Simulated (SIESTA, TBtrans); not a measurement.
# Green-function transport: 17 atomic layers of InP(001), P-terminated, between Ag(100) leads (relaxed at zero bias, lead layers held), part 3 of 3

A study of how the conductance of 17 atomic layers of InP(001), P-terminated, between Ag(100) leads (relaxed at zero bias, lead layers held) changes with the level of theory. The current runs along the third cell vector; the first and last atoms are layers of the leads.

SIESTA 5.4.2 and TBtrans 5.4.2; PBE, numerical atomic orbitals (DZP), PseudoDojo norm-conserving files converted to PSML; other levels are named step by step (the session's first sound run).

So far, conductance (G₀): step 5 (T(E) at 0 V, case PBE, DZP, periodic) 0.00221. Also open channels of the lead: step 5 1.84.

### Step 7. T(E) at 0 V, case basis SZP

This step: PBE, numerical atomic orbitals (SZP), PseudoDojo norm-conserving files converted to PSML; Hamiltonian of the periodic cell between leads' self-energies (TBtrans 5.4.2).

Input file TBT.fdf:

```
TS.Voltage 0 eV
TBT.HS DEV.TSHS
%block TBT.k
  12 0 0 0.0
  0 12 0 0.0
  0 0 1 0.0
%endblock TBT.k
%block TBT.Contour.line
  from -1.02 eV to 1.02 eV
  delta 0.04 eV
  method mid-rule
%endblock TBT.Contour.line
TBT.T.Bulk true
TBT.DOS.Gf true
TBT.T.Eig 0
TBT.Elecs.Eta 0.0001 eV
%include DEV.fdf
```

The run is started by

```
> OMP_NUM_THREADS=1 mpirun -n 4 tbtrans TBT.fdf > szp.tbt0.out
```

Output:

```text
[set-up: chosen lines alone; mixer, timer, moment and ruler lines and repeats of a warning are left out throughout]
                           *  WELCOME TO TBtrans  *
reinit: Reading from file TBT.fdf
reinit: System Label: DEV
tbt: Number of transport k-points = 74
tbt: Electronic temperature (reference)             =  300.0000 K
tbt: No applied bias
tbt:           >> Electrodes <<
tbt: >> Left
tbt:   Chemical shift                               =    0.000000 eV
tbt:   Electronic temperature                       =  300.000000 K
[...]
tbt:   Electronic temperature                       =  300.000000 K
tbt:   Electrode self-energy imaginary Eta          =  0.1000E-03 eV
ts:              >> TBtrans contour <<
 Left principal cell is perfect!
 Right principal cell is perfect!
Region (27): [A]-device
  [ 9 -- 35 ]
  [ 1 -- 8 ]
  [ 9 -- 14 ]
  [ 36 -- 43 ]
  [ 29 -- 35 ]
Region (5): [TRI] device region
tbt: [memory] sum of electrode and sparse: 9.733 MB
tbt: Estimated file size of DEV.TBT.nc: 7.697 MB
[...]
Currents (ensure entire Fermi function window):
Left -> Right, V [V] / I [A]:  0.00000     V /  0.00000     A
Left -> Right, V [V] / P [W]:  0.00000     V /  0.00000     W
```

Elapsed: 1.8 min, on 4 MPI ranks of Arm Neoverse V2, shared host; peak memory 0.21 GiB.

This step gave:

```
transmission at the Fermi level : 0.001702
conductance                     : 0.001742 G₀
conductance per area            : 7.84e11 S/m²
```

One spin. Transmission against energy, zero at the Fermi level:

energy (eV), transmission and a bar:
```
   -1.000     0.0825 ##############################
   -0.960     0.0672 ########################
   -0.880     0.0386 ##############
   -0.840     0.0346 ############
   -0.800     0.0249 #########
   -0.720     0.0105 ###
   -0.680     0.0088 ###
   -0.640     0.0078 ##
   -0.560     0.0062 ##
   -0.520     0.0056 ##
   -0.440     0.0053 #
   -0.400     0.0054 #
   -0.360     0.0101 ###
   -0.280     0.0034 #
   -0.240     0.0030 #
   -0.200     0.0025 
   -0.120     0.0021 
   -0.080     0.0022 
   -0.040     0.0018 
    0.000     0.0017 
    0.040     0.0016 
    0.080     0.0016 
    0.120     0.0015 
    0.200     0.0016 
    0.240     0.0016 
    0.280     0.0016 
    0.360     0.0019 
    0.400     0.0020 
    0.440     0.0022 
    0.520     0.0028 
    0.560     0.0033 #
    0.640     0.0047 #
    0.680     0.0057 ##
    0.720     0.0069 ##
    0.800     0.0103 ###
    0.840     0.0124 ####
    0.880     0.0153 #####
    0.960     0.0293 ##########
    1.000     0.0426 ###############
```

The conductance is 0.00174 G0, 21 % under that of the case PBE, DZP, periodic. A single transverse k-point gives 88 % of T at the Fermi level, so the value hangs on the mesh. Per area that is a resistance of 1.28 Ω µm².

### Step 8. Levels compared

This step: transmission of one junction over levels of basis, functional and code, with cost (SIESTA post-processed).

The levels are set side by side. They share one geometry, unless a row names other leads, so they differ by the settings that each row names.

Times from shared hosts. Ladder, by row:

```csv
level,program,"T at E_F, sum over listed spins",conductance (G0),r.m.s. of T(E) from the first row,"core-minutes, all zero-bias steps"
"PBE, DZP, periodic",TBtrans,0.002159,0.002205,0,69.6
basis SZP,TBtrans,0.001702,0.001742,0.004937,24.51
```

1e-10 stands for smaller values and for energies where a level's lead has no channel. Table of transmission by energy, zero at the Fermi level:

```
energy (eV)  PBE, DZP, periodic  basis SZP
     -1.000              0.0882     0.0825
     -0.920              0.0549     0.0348
     -0.880              0.0436     0.0386
     -0.800              0.0295     0.0249
     -0.720              0.0126     0.0105
     -0.640             0.00888    0.00777
     -0.600             0.00802    0.00687
     -0.520             0.00685    0.00565
     -0.440             0.00717    0.00533
     -0.360              0.0136     0.0101
     -0.320             0.00553    0.00445
     -0.240             0.00384    0.00297
     -0.160             0.00294    0.00229
     -0.120             0.00267    0.00209
     -0.040             0.00230    0.00181
      0.000             0.00216    0.00170
      0.040             0.00205    0.00162
      0.120             0.00195    0.00154
      0.160             0.00194    0.00153
      0.240             0.00204    0.00159
      0.320             0.00225    0.00173
      0.360             0.00243    0.00185
      0.440             0.00297    0.00222
      0.520             0.00389    0.00285
      0.600             0.00542    0.00390
      0.640             0.00650    0.00468
      0.720             0.00941    0.00694
      0.800              0.0137     0.0103
      0.880              0.0238     0.0153
      0.920              0.0350     0.0202
      1.000              0.0491     0.0426
```

### Step 9. Results

```yaml
conductance_pbe_dzp_periodic: 0.00221 G₀
conductance_basis_szp: 0.00174 G₀
largest_force_component_left_on_a_free_atom_in_the_relaxation_shown_at_its_settings: 0.0706 eV/Å
```

In words: The conductance is 0.00221 G0 by PBE, DZP, periodic and spans 0.00174 (basis SZP) to 0.00221 G0 (PBE, DZP, periodic) over the 2 levels of the ladder counted here; side tests aren't counted. So the choice matters moderately. In the case PBE, DZP, periodic the junction passes 0.12 % of what the lead's channels allow. Among rungs that give a conductance the cost spans 25 to 70 core-minutes on shared hosts, where costs within about 30 % count as alike and the number of cycles enters too; no other level comes within 10 % of the conductance by PBE, DZP, periodic. The transverse mesh and the energy step were not refined, so the conductance is not shown to be converged. The barrier is strained to the lead's lattice, with one termination and registry; semilocal functionals give it too small a gap. Of the session's 8 records, 1 is not shown: repeated electrode runs and relaxations, cycles of the same form as earlier ones, some side tests of settings, or summaries that rest on unsound runs.

[Logs are printed without paths, hosts, clocks, repeated set-up lines and the standing remarks that a program may print on its own settings, such as how far it seeks lower states.]

[Hosts, paths, dates, database ids (printed as entryN), source tags and the programs' standing remarks are cut or masked in the printed files.]

[The hand estimate by Mott's formula is printed only where it lies within 25 % of the full integral.]
